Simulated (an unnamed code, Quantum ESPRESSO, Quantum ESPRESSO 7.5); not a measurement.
# 1T-PtSTe, 1 layer: biaxial strain by an ASE script

How do the band edges of 1T-PtSTe, 1 layer move against the vacuum when the sheet is stretched?

Program: Quantum ESPRESSO 7.5. Level of theory: plane-wave DFT, PBE, GBRV ultrasoft pseudopotentials (geometry by the unnamed code with PAW datasets; geometry under PBE). Results are calculated unless marked as measured.

Most raw output is cut from this account.

### Step 1. Set-up

The cell holds 3 atoms: 1 Te, 1 Pt and 1 S. Cell: a = 3.795 Å, b = 3.795 Å, c = 17.338 Å, α = 90.0°, β = 90.0°, γ = 120.0°. It derives from PtSTe. Vacuum lies along c.

This sheet is a model structure: its symmetry is held, and its stability is not tested here.

### Step 2. Geometry from the unnamed code

The geometry comes first, from a plane-wave PAW code, so that the later runs on this slab share one structure.

The input, input.yaml:

```yaml
crystal:
  lattice:
    - [3.795, 0.0, 0.0]
    - [-1.8975, 3.2865664074, 0.0]
    - [0.0, 0.0, 17.3382765599]
  atoms:
    - { symbol: Te, position: [0.6666666667, 0.3333333333, 0.432568945] }
    - { symbol: Pt, position: [0.0, 0.0, 0.5158441981] }
    - { symbol: S, position: [0.3333333333, 0.6666666667, 0.567431055] }
kpoints:
  mp_grid: { grid: [12, 12, 1] }
hamiltonian:
  xc: pbe
scf:
  occupations: { method: fermi_dirac, width: 0.05 }
  convergence: { dr2_threshold: 1.0e-08 }
efield:
  axis: 3
  dipole_correction: true
  ramp_position: 0.97
  ramp_width: 0.04
relax:
  f_tol: 0.01
  cell: { fix: [c, alpha, beta] }
output:
  write_potential: true
  write_density: true
  volumetric_format: npy
```

The run is started by

```console
$ dft run input.yaml --threads 2 --pin off --max-ram 4096MiB --backend cpu --events-out ev --progress --plain --runs-dir out
```

Elapsed: 19 s, on 2 threads of Arm Neoverse V2, shared host; peak memory 0.48 GiB; 37 s of CPU time.

The steps of the relaxation:

| step | energy less that of the first step (eV) | largest force component (eV/Å) | pressure (GPa) | volume (Å³) |
| --- | --- | --- | --- | --- |
| 1 | 0.0000 | 2.6912 | 2.87 | 216.25 |
| 2 | -0.3993 | 0.4458 | -0.32 | 218.09 |
| 3 | -0.4078 | 0.0620 | 0.05 | 217.95 |
| 4 | -0.4080 | 0.0029 | 0.00 | 218.05 |
| 5* | -0.4081 | 0.0029 | 0.00 | 218.05 |

Relaxation steps marked * repeat the geometry before them on a plane-wave basis chosen anew for their cell, so energy and pressure can jump there.

Forces are held to the 6 operations that the run works with; a distortion that breaks them can't arise in this run.

| cell as run | before | after | change |
| --- | --- | --- | --- |
| a (Å) | 3.795 | 3.811 | +0.4 % |
| b (Å) | 3.795 | 3.811 | +0.4 % |

The atoms that moved most (Å, along periodic axes as changes of fractional coordinates times the final cell, across vacuum about the mean position):

| atom | dx | dy | dz | length |
| --- | --- | --- | --- | --- |
| S3 | 0.000 | 0.000 | 0.192 | 0.192 |
| Pt2 | 0.000 | 0.000 | -0.100 | 0.100 |
| Te1 | 0.000 | 0.000 | -0.092 | 0.092 |

The relaxed structure:

```cif
data_structure
_symmetry_space_group_name_H-M 'P 1'
_symmetry_Int_Tables_number 1
_cell_length_a 3.8108
_cell_length_b 3.8108
_cell_length_c 17.3383
_cell_angle_alpha 90.000
_cell_angle_beta 90.000
_cell_angle_gamma 120.000
_cell_volume 218.05
loop_
_atom_site_label
_atom_site_type_symbol
_atom_site_fract_x
_atom_site_fract_y
_atom_site_fract_z
_atom_site_occupancy
Te1 Te 0.66667 0.33333 0.42726 1
Pt2 Pt 0.00000 0.00000 0.51006 1
S3 S 0.33333 0.66667 0.57853 1
```

Read from the output:

```
free energy                                                      : -20405.8617 eV
Fermi energy                                                     : 0.1009 eV
gap by band count                                                : 0.9100 eV
symmetry operations                                              : 6
dipole along the normal                                          : -0.1053 e·Å
vacuum level at the upper face over a Fermi level inside the gap : 5.793 eV
vacuum level at the lower face over a Fermi level inside the gap : 4.278 eV
```

### Step 3. The script

Under ESM bc1 levels count from the vacuum, or from the mean of the two vacuum levels where the sheet has a dipole, so band edges at unlike strains can be compared.

Level of this step: plane-wave DFT, PBE, GBRV ultrasoft pseudopotentials (Quantum ESPRESSO 7.5).

The input, run.py:

```python
import json
import numpy as np
from ase import Atoms
from ase.calculators.espresso import Espresso, EspressoProfile

profile = EspressoProfile(command='mpirun -n 2 pw.x -nk 2', pseudo_dir='../pseudo')
pseudopotentials = {'Pt': 'pt_pbe_v1.4.uspp.F.UPF', 'S': 's_pbe_v1.4.uspp.F.UPF', 'Te': 'te_pbe_v1.uspp.F.UPF'}
system = {'ecutwfc': 40, 'ecutrho': 200, 'occupations': 'smearing', 'smearing': 'fd', 'degauss': 0.002}


def calculator(name, kpts, **extra):
    data = dict(control=dict(tprnfor=True, verbosity='high', disk_io='none'),
                system=system | extra,
                electrons=dict(conv_thr=1e-09, mixing_beta=0.4, mixing_mode='plain',
                               electron_maxstep=100))
    return Espresso(profile=profile, directory=name, pseudopotentials=pseudopotentials, kpts=kpts, input_data=data)


def centre(atoms):
    z = atoms.positions[:, 2]
    atoms.positions[:, 2] -= (z.max() + z.min()) / 2  # ESM wants the slab about z = 0
    return atoms

sheet = Atoms(
    ['Te', 'Pt', 'S'],
    scaled_positions=[
        [0.6666666667, 0.3333333333, 0.4272599779],
        [0.0000000000, 0.0000000000, 0.5100558312],
        [0.3333333333, 0.6666666667, 0.5785283891]],
    cell=[
        [3.810771128850, 0.000000000000, 0.000000000000],
        [-1.905385564425, 3.300224605593, 0.000000000000],
        [0.000000000000, 0.000000000000, 17.338276559900]],
    pbc=True)

rows = []
for strain in [-0.03, -0.015, 0.0, 0.015, 0.03]:
    atoms = sheet.copy()
    atoms.set_cell(sheet.cell.array * [[1 + strain], [1 + strain], [1]], scale_atoms=True)
    atoms = centre(atoms)
    atoms.calc = calculator(f's{strain:+.3f}', (12, 12, 1), assume_isolated='esm', esm_bc='bc1', nbnd=18)
    energy = atoms.get_potential_energy()
    levels = np.array([atoms.calc.get_eigenvalues(kpt=i) for i in range(len(atoms.calc.get_ibz_k_points()))])
    top, bottom = levels[:, 13].max(), levels[:, 14].min()
    direct = (levels[:, 14] - levels[:, 13]).min()
    rows.append([strain, energy, top, bottom, direct])
    print(f'strain {strain:+.3f}: E = {energy:.5f} eV, valence top {top:.3f}, conduction bottom {bottom:.3f}, '
          f'gap {bottom - top:.3f}, least direct gap {direct:.3f} eV')

x, energy, top, bottom, direct = np.array(rows).T
area = np.linalg.norm(np.cross(*sheet.cell[:2]))
stiffness = np.polyfit(x, energy, 2)[0] / area * 16.0218  # C11 + C12, heights clamped
print(f'valence and conduction edges move by {np.polyfit(x, top, 1)[0]:.2f} and {np.polyfit(x, bottom, 1)[0]:.2f} eV per unit biaxial strain')
print(f'C11 + C12 with clamped heights: {stiffness:.1f} N/m')
json.dump(dict(rows=rows, stiffness=stiffness), open('result.json', 'w'))
```

The run is started by

```console
$ OMP_NUM_THREADS=1 python run.py
```

Read from the output:

* biaxial stiffness: 154.6 N/m

Table of band edge from the vacuum level by biaxial strain:

| biaxial strain (%) | valence top (eV) | conduction bottom (eV) |
| --- | --- | --- |
| -3.00 | -5.49 | -4.61 |
| -1.50 | -5.54 | -4.63 |
| 0.00 | -5.55 | -4.65 |
| 1.50 | -5.56 | -4.68 |
| 3.00 | -5.57 | -4.70 |

Gap against biaxial strain:

| biaxial strain (%) | on the mesh (eV) | least direct (eV) |
| --- | --- | --- |
| -3.00 | 0.875 | 1.47 |
| -1.50 | 0.903 | 1.39 |
| 0.00 | 0.894 | 1.31 |
| 1.50 | 0.881 | 1.23 |
| 3.00 | 0.865 | 1.15 |

The energy over the lowest by biaxial strain:

| biaxial strain (%) | energy over the lowest (meV) |
| --- | --- |
| -3.00 | 141 |
| -1.50 | 39.3 |
| 0.00 | 0 |
| 1.50 | 15.0 |
| 3.00 | 77.8 |

### Step 4. The script: PBEsol, GBRV ultrasoft

Level of this step: plane-wave DFT, PBEsol, GBRV ultrasoft pseudopotentials (Quantum ESPRESSO 7.5).

run.py, as its differences from the input of step 3:

```diff
@@ -6,3 +6,3 @@
 profile = EspressoProfile(command='mpirun -n 2 pw.x -nk 2', pseudo_dir='../pseudo')
-pseudopotentials = {'Pt': 'pt_pbe_v1.4.uspp.F.UPF', 'S': 's_pbe_v1.4.uspp.F.UPF', 'Te': 'te_pbe_v1.uspp.F.UPF'}
+pseudopotentials = {'Pt': 'pt_pbesol_v1.4.uspp.F.UPF', 'S': 's_pbesol_v1.4.uspp.F.UPF', 'Te': 'te_pbesol_v1.uspp.F.UPF'}
 system = {'ecutwfc': 40, 'ecutrho': 200, 'occupations': 'smearing', 'smearing': 'fd', 'degauss': 0.002}
```

The run is started by

```console
$ OMP_NUM_THREADS=1 python run.py
```

Numbers from this step:

| Property | Result |
| --- | --- |
| biaxial stiffness | 149.0 N/m |

Band edge from the vacuum level against biaxial strain:

| biaxial strain (%) | valence top (eV) | conduction bottom (eV) |
| --- | --- | --- |
| -3.00 | -5.53 | -4.68 |
| -1.50 | -5.57 | -4.69 |
| 0.00 | -5.58 | -4.71 |
| 1.50 | -5.59 | -4.73 |
| 3.00 | -5.60 | -4.76 |

Table of gap by biaxial strain:

| biaxial strain (%) | on the mesh (eV) | least direct (eV) |
| --- | --- | --- |
| -3.00 | 0.851 | 1.43 |
| -1.50 | 0.874 | 1.36 |
| 0.00 | 0.867 | 1.28 |
| 1.50 | 0.855 | 1.20 |
| 3.00 | 0.839 | 1.13 |

Energy over the lowest against biaxial strain:

| biaxial strain (%) | energy over the lowest (meV) |
| --- | --- |
| -3.00 | 42.5 |
| -1.50 | 0 |
| 0.00 | 17.3 |
| 1.50 | 87.0 |
| 3.00 | 202 |

### Step 5. A check by hand

Under equal strain ε in the plane, E = A (C11 + C12) ε². From the points at ±1.5 %: d²E/dε² = (39.31 + 15.05 − 2 × 0.00) meV / 0.015² = 242 eV, and 242/(2 × 12.576 Å²) × 16.02 = 154 N/m.

### Step 6. Outcome

```yaml
c11_c12_heights_clamped_pbe_gbrv_ultrasoft: 155 N/m
gap_on_the_mesh_at_zero_strain_pbe_gbrv_ultrasoft: 0.89 eV
valence_top_below_the_mean_of_the_two_vacuum_levels_at_zero_strain_pbe_gbrv_ultrasoft: 5.55 eV
shift_of_the_valence_top_per_unit_biaxial_strain_pbe_gbrv_ultrasoft: -1.2 eV
shift_of_the_conduction_bottom_per_unit_biaxial_strain_pbe_gbrv_ultrasoft: -1.5 eV
c11_c12_heights_clamped_pbesol_gbrv_ultrasoft: 149 N/m
gap_on_the_mesh_at_zero_strain_pbesol_gbrv_ultrasoft: 0.87 eV
valence_top_below_the_mean_of_the_two_vacuum_levels_at_zero_strain_pbesol_gbrv_ultrasoft: 5.58 eV
shift_of_the_valence_top_per_unit_biaxial_strain_pbesol_gbrv_ultrasoft: -1.1 eV
shift_of_the_conduction_bottom_per_unit_biaxial_strain_pbesol_gbrv_ultrasoft: -1.4 eV
```

**Reading.** The sheet's biaxial stiffness comes to 155 N/m and its gap at zero strain to 0.89 eV (PBE, GBRV ultrasoft). From −3 % to +3 % the gap on the mesh goes from 0.87 to 0.86 eV, through a peak of 0.90 eV; it is indirect at every strain. Heights are clamped under strain, which makes a sheet with several atomic planes too stiff. Zero strain is the PBE cell; under PBEsol the energy is lowest near -1.2 %, so its stiffness is taken away from its own minimum. Semilocal gaps are too small. The sheet carries a dipole, so the two faces have unlike vacuum levels and the zero lies between them. Spin-orbit coupling is left out; depending on the atoms that carry the levels of interest, it can split and shift them by tenths of an eV to an eV or more.

[Logs are printed without paths, hosts, clocks, repeated set-up lines and the standing remarks that a program may print on its own settings, such as how far it seeks lower states.]

[Hosts, paths, dates, database ids (printed as entryN), source tags and the programs' standing remarks are cut or masked in the printed files.]

[Maps of the electrostatic potential energy from the unnamed code leave out the sawtooth potential of an applied field or a dipole correction, so their vacuum need not be flat; planar profiles and work functions include it.]
